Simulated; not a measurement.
# Lattice dynamics of SrBe2In2 (built on the sites of a database entry of SrMg2Bi2)

Aim: the phonons of SrBe2In2 (built on the sites of a database entry of SrMg2Bi2) at a cell relaxed beforehand at this level. After the zone centre comes a 2×2×1 q mesh on a 10×10×6 k mesh.

Program: an electronic-structure code. Level of theory: DFT r2SCAN, scalar-relativistic, plane waves, PAW. Results are calculated unless marked as measured.

The structure was built from a prototype and need not be the compound's stable phase.

**1. Starting point**

Symmetry: P-3m1, No. 164, trigonal system. Conventional cell: a = 4.350 Å, b = 4.350 Å, c = 7.261 Å, α = 90.00°, β = 90.00°, γ = 120.00°. Nearest to Sr lie 6 Be at 3.34 Å and 6 In at 3.56 Å. Nearest to Be lie 4 In at 2.53 Å and 3 Sr at 3.34 Å. In has 4 Be at 2.53 Å and 3 In at 3.34 Å and 3 Sr at 3.56 Å nearest. Farther neighbours are not listed.

**2. Linear response at the zone centre**

The cell comes from relaxations at this level that are not shown. The zone centre comes first: it holds the modes that light can see, as far as symmetry allows. No field response is asked, since the mesh shows no gap.

Contents of input.yaml:

```yaml
crystal:
  lattice:
    - [4.3497608864, -2.7929e-06, 0.0]
    - [-2.1748780245, 3.7670048245, 0.0]
    - [0.0, 0.0, 7.2611901552]
  atoms:
    - { symbol: Sr, position: [0.0, 0.0, 0.0] }
    - { symbol: Be, position: [0.6666666667, 0.3333333333, 0.3035612615] }
    - { symbol: Be, position: [0.3333333333, 0.6666666667, 0.6964387385] }
    - { symbol: In, position: [0.6666666667, 0.3333333333, 0.6520358918] }
    - { symbol: In, position: [0.3333333333, 0.6666666667, 0.3479641082] }
kpoints:
  mp_grid: { grid: [9, 9, 6] }
hamiltonian:
  xc: r2scan
scf:
  occupations: { method: methfessel_paxton, width: 0.2 }
output:
  eigenvalues: true
phonons:
  method: dfpt
```

On the command line:

```bash
dft run input.yaml --threads 8 --pin off --max-ram 14336MiB --backend cpu --events-out ev --progress --plain --runs-dir out
```

Numbers of over 12 decimals in the logs are rounded to 6 here.

What it wrote:

```text
Engine: dft, aarch64-unknown-linux-gnu
Pseudopotentials: kind: paw
Pseudopotential: Sr, paw, valence charge 10, recommended cutoff 500 eV (meta_gga), Sr.paw
Pseudopotential: Be, paw, valence charge 2, recommended cutoff 500 eV (meta_gga), Be.paw
Pseudopotential: In, paw, valence charge 13, recommended cutoff 500 eV (meta_gga), In.paw
Functional definition: r2SCAN
  parameter k0 = 0.174
  parameter k1 = 0.065
  parameter a1 = 4.9479
  exchange = r2scan_x(k0 = k0, k1 = k1, a1 = a1)
  correlation = r2scan_c
Crystal: 5 atoms, lattice volume = 118.979 Å³
Basis set: ecut = 500 eV, 2997 PW (Γ), exchange–correlation on 160×160×270 points (125 copies of the dense FFT grid, shifted against one another)
Bands: 25, of which v1, the nominal top of the filled ones, is band 20 counted from 1 (19 counted from 0)
Symmetry: 12 space group operations
k-points: 140 of 486 (irreducible under 2 space group operations, time reversal used)
Non-local potential: Sr, projectors of the file, l = 0: 3, l = 1: 2, l = 2: 2
Non-local potential: Be, projectors of the file, l = 0: 2, l = 1: 2, l = 2: 1
Non-local potential: In, projectors of the file, l = 0: 2, l = 1: 2, l = 2: 2, l = 3: 2
PAW form: soft (Blöchl's): semilocal exchange-correlation on the pseudo side does not see the compensation charge
PAW frozen core: Sr, regenerated for the run's functional (the file was generated under x = pbe(κ = 0.804, μ = 0.219515), c = pbe(β = 0.066725))
PAW frozen core: Be, regenerated for the run's functional (the file was generated under x = pbe(κ = 0.804, μ = 0.219515), c = pbe(β = 0.066725))
PAW frozen core: In, regenerated for the run's functional (the file was generated under x = pbe(κ = 0.804, μ = 0.219515), c = pbe(β = 0.066725))
PAW one-centre angular grid: Sr, 302 points (default); XC on 160 Gauss nodes
PAW one-centre angular grid: Be, 302 points (default); XC on 255 of its mesh's 2635 points in the sphere
PAW one-centre angular grid: In, 590 points (default); XC on 289 of its mesh's 2783 points in the sphere
Initial density: superposition of atomic densities (neutral atoms: chi_scale 0, normalization atom), corrected by the library's trained network
Initial wavefunctions: pseudopotential atomic-orbital guess
Functional: x = r2scan, c = r2scan; τ floored in thin density (d = 2e-4 eV/Å³)
SCF iter   1: F=—  HF=-14964.734113 eV  |F-HF|=—  |Δ(HF+E_count)|=         —  Δρ=6.14e-3  dr2=9.45e-2  dr2_τ=4.05e-2  ethr=1.77e-3  ⟨swp⟩=9.2  Hψ=21712  notcnv=0
preconditioner: auto → Kerker (q_TF=auto, 2.275 Å⁻¹)  [metal: Δε(μ)=0.041 eV  Ē_g=14.274 eV  σ=0.200 eV  W_gap=0.17  n_scr=22 (ndim 8)  ℏωp=21.0 eV  f_vac=0.002  D(μ)=1.64/eV (n_scr^D=2)]
SCF iter   2: F=—  HF=-14964.778626 eV  |F-HF|=—  |Δ(HF+E_count)|=   4.45e-2  S|Δr|=    0.00e0  Δρ=3.03e-3  dr2=4.00e-2  dr2_τ=2.69e-4  ethr=2.36e-4  ⟨swp⟩=2.2  Hψ=6341  notcnv=0  defer=31
SCF iter   3: F=—  HF=-14964.774400 eV  |F-HF|=—  |Δ(HF+E_count)|=   4.23e-3  S|Δr|=    0.00e0  Δρ=1.02e-3  dr2=8.42e-3  dr2_τ=7.64e-5  ethr=9.99e-5  ⟨swp⟩=2.0  Hψ=3852  notcnv=0  defer=31
SCF iter   4: F=—  HF=-14964.773341 eV  |F-HF|=—  |Δ(HF+E_count)|=   1.06e-3  S|Δr|=    0.00e0  Δρ=3.37e-4  dr2=3.50e-4  dr2_τ=9.36e-6  ethr=2.11e-5  ⟨swp⟩=2.0  Hψ=3947  notcnv=0  defer=31
SCF iter   5: F=—  HF=-14964.773366 eV  |F-HF|=—  |Δ(HF+E_count)|=   2.49e-5  S|Δr|=    0.00e0  Δρ=1.07e-4  dr2=2.92e-5  dr2_τ=7.96e-7  ethr=8.74e-7  ⟨swp⟩=2.5  Hψ=5240  notcnv=0  defer=31
SCF iter   6: F=—  HF=-14964.773369 eV  |F-HF|=—  |Δ(HF+E_count)|=   3.28e-6  S|Δr|=    0.00e0  Δρ=3.91e-5  dr2=3.32e-6  dr2_τ=3.22e-7  ethr=7.29e-8  ⟨swp⟩=3.0  Hψ=6082  notcnv=0  defer=31
SCF iter   7: F=—  HF=-14964.773370 eV  |F-HF|=—  |Δ(HF+E_count)|=   3.86e-7  S|Δr|=    0.00e0  Δρ=1.34e-5  dr2=4.01e-7  dr2_τ=2.15e-8  ethr=8.31e-9  ⟨swp⟩=2.0  Hψ=5459  notcnv=0  defer=42
SCF iter   8: F=—  HF=-14964.773370 eV  |F-HF|=—  |Δ(HF+E_count)|=   9.66e-9  S|Δr|=    0.00e0  Δρ=2.86e-6  dr2=1.45e-8  dr2_τ=1.34e-9  ethr=1.00e-9  ⟨swp⟩=3.0  Hψ=6701  notcnv=0  defer=42
SCF iter   9: F=—  HF=-14964.773370 eV  |F-HF|=—  |Δ(HF+E_count)|=   5.57e-9  S|Δr|=    0.00e0  Δρ=8.11e-7  dr2=9.79e-10  dr2_τ=1.77e-11  ethr=3.63e-11  ⟨swp⟩=2.0  Hψ=4296  notcnv=0  defer=42
SCF iter  10: F=—  HF=-14964.773370 eV  |F-HF|=—  |Δ(HF+E_count)|=  2.62e-10  S|Δr|=    0.00e0  Δρ=2.60e-7  dr2=6.06e-11  dr2_τ=2.02e-12  ethr=2.45e-12  ⟨swp⟩=2.0  Hψ=5701  notcnv=0  defer=42
SCF iter  11: F=-14964.773370 eV  HF=-14964.773370 eV  |F-HF|=7.28e-12  |Δ(HF+E_count)|=  1.64e-11  S|Δr|=    0.00e0  Δρ=5.47e-8  dr2=4.17e-12  dr2_τ=2.88e-13  ethr=1.00e-12  ⟨swp⟩=9.2  Hψ=19264  notcnv=0
SCF 1 converged in 11 iterations: F = -14964.773370 eV  dr2 = 4.17e-12
  greatest PAW one-centre occupation: 0.988 electrons in one spin orbital (limit 2), on the Sr atom at site 0 (counted from 0), in its partial waves of l = 0
DFPT response loops at Γ: preconditioner auto → Kerker (q_TF=auto, 2.275 Å⁻¹) (partly filled bands, converged f_vac=0.000); β = 1.00, the filter's whole step (`scf.mixing.beta` (0.50) is not read by the response loops under this deck's `scf.mixing.preconditioner`; to damp them name `kerker` or `kerker_dos`, under which they read `scf.mixing.beta`, and type it under 1.00, their step now; both keys bind the ground state too); Broyden in place of MSR1
SCF converged after 11 iterations
Stability not checked: this state was not tested for a lower state beside it, because cold or Methfessel-Paxton smearing, or corrected tetrahedra, fill the levels in a way that the test cannot read (fill_not_monotonic; see scf.lower_state_search)
Free energy (F): -14964.773370 eV
Harris-Foulkes:  -14964.773370 eV  (|F-HF|=7.28e-12)
Internal energy: -14964.778324 eV  (E = F + TS)
E sigma→0 (E₀):  -14964.774608 eV
Entropy (-TS):   0.004955 eV (0.991 meV/atom)
Fermi energy:    7.390671 eV
Step filling:    the computed levels leave a gap of 0.0032 eV = 0.0 smearing widths at the electron count; against every level under it full and every level over it empty, smearing changes F+E_penalty+E_count by +0.676 meV and its σ→0 estimate by -0.563 meV
--- Per-component energies (eV) ---
  E_band       = -222.635025
  E_kinetic    = 765.082211
  E_local      = -3367.292864  (includes V_loc(G=0)·N_el)
  E_nonlocal   = 942.978661
  E_hartree    = 1253.964816
  E_xc         = -600.756723
  E_vxc        = -432.519038  (∫ρ·V_xc dr)
  E_paw        = -11202.989565  (= ΣΔE_a)
  E_vpaw       = -665.075023  (= ΣTr[D̂ρ^β])
  E_aug_tail   = 0.000015  (compensation charges beyond the density's cutoff)
  E_vtau       = 26.261471  (kinetic-family band-sum trace: ∫τ·v_τ [+ j·A + Jᵃ·Aᵃ] dr)
  E_ewald      = -2757.525876
  E_core_change = 1.761001  (= ΣΔE_core)
  E_smearing   = 0.004955  (= −TS)
  E_closure    = 0.000000  (closes the sum)
  Σ components = -14964.773370   (vs F -14964.773370, Δ=0.00e0)
--- Band table (eV; the first three rows and the last of 140) ---
  k-point 0: bands = [... 16 lower, 3.9835, 7.7613, 7.7613, 9.7147, 10.0402, 10.1044, 10.1044, 10.9987, ... 1 higher]
  k-point 1: bands = [... 16 lower, 4.4124, 7.8269, 7.8269, 9.3833, 9.7238, 9.7796, 9.7796, 10.8593, ... 1 higher]
  k-point 2: bands = [... 16 lower, 5.2950, 7.9975, 7.9975, 8.2846, 9.2864, 9.2864, 9.7429, 10.6308, ... 1 higher]
  k-point 139: bands = [... 16 lower, 3.6598, 5.3364, 5.6030, 6.7439, 7.1982, 8.7886, 9.6559, 10.4829, ... 1 higher]
--- Phonons (Γ-DFPT): 6 representative perturbations + reference, on 140 of 486 k-points (Σ response iterations 50) ---
  k mesh reduced under 2 symmetry operations, with k and −k counted as one. Each operation leaves every solved perturbation unchanged. A smaller set is not considered because the functional reads the kinetic-energy density
  ASR residual: 2.364e-4 → 0.000e0 eV/Å²; symmetrization residual: 6.899e-5 eV/Å²
  ASR residual per site (eV/Å²): 1.65e-4 2.36e-4 2.36e-4 5.88e-5 5.88e-5
  Γ frequencies (cm⁻¹): 0.00 0.00 0.00 61.44 61.44 94.83 94.83 95.23 117.12 334.12 356.83 356.83 363.37 363.37 387.49
  non-analytic LO–TO correction: not included (Born effective charges unavailable; polar crystals: no LO–TO splitting at Γ)
```

Elapsed: 2.7 min, on 8 threads of Arm Neoverse V2, shared host; peak memory 3.4 GiB.

Reading the cycles: dr2 is the Hartree energy of the density residual (eV), the measure of convergence; HF is the Harris–Foulkes estimate of the energy, which meets the free energy F at convergence.

Numbers from this step:

| Item | Value |
| --- | --- |
| volume per atom | 23.80 Å³ |
| gap on the k-mesh | 0 eV |
| sum-rule residual before enforcement | 2.36e-4 eV/Å² |
| point group | -3m |
| highest optical mode at the zone centre (no LO-TO term) | 387.5 cm⁻¹ |
| lowest optical zone-centre mode | 61.44 cm⁻¹ |

Patterns of degenerate modes are one choice out of their space. The modes at Γ (shares of kinetic energy by element, %):

```
mode  frequency (cm⁻¹)  symmetry  Sr %  Be %  In %
   1               0.0  acoustic    26     5    68
   2               0.0  acoustic    26     5    68
   3               0.0  acoustic    26     5    68
   4              61.4        Eg     0     6    94
   5              61.4        Eg     0     6    94
   6              94.8        Eu    73     0    26
   7              94.8        Eu    73     0    26
   8              95.2       A1g     0     4    96
   9             117.1       A2u    73     0    27
  10             334.1       A2u     1    95     4
  11             356.8        Eu     0    94     5
  12             356.8        Eu     0    94     5
  13             363.4        Eg     0    94     6
  14             363.4        Eg     0    94     6
  15             387.5       A1g     0    96     4
```

Displacements in mode 4 (61.4 cm⁻¹), the largest set to 1:
```
Sr1  0.00  0.00  0.00
Be2  0.17 -0.92  0.00
Be3 -0.17  0.92  0.00
In4 -0.18  1.00  0.00
In5  0.18 -1.00  0.00
```

Displacements in mode 8 (95.2 cm⁻¹), the largest set to 1:
```
Sr1  0.00  0.00  0.00
Be2  0.00  0.00  0.74
Be3  0.00  0.00 -0.74
In4  0.00  0.00  1.00
In5  0.00  0.00 -1.00
```

Before it was imposed, the acoustic sum rule was missed by 2.4e-4 eV/Å². Small misses are needed for a sound result but don't prove that mesh and cutoff are converged. The lowest optical mode is real, 61.4 cm⁻¹.

[end of part 1 of 2]

[Logs are printed without paths, hosts, clocks, repeated set-up lines and the standing remarks that a program may print on its own settings, such as how far it seeks lower states.]

[Hosts, paths, dates, database ids (printed as entryN), source tags and the programs' standing remarks are cut or masked in the printed files.]
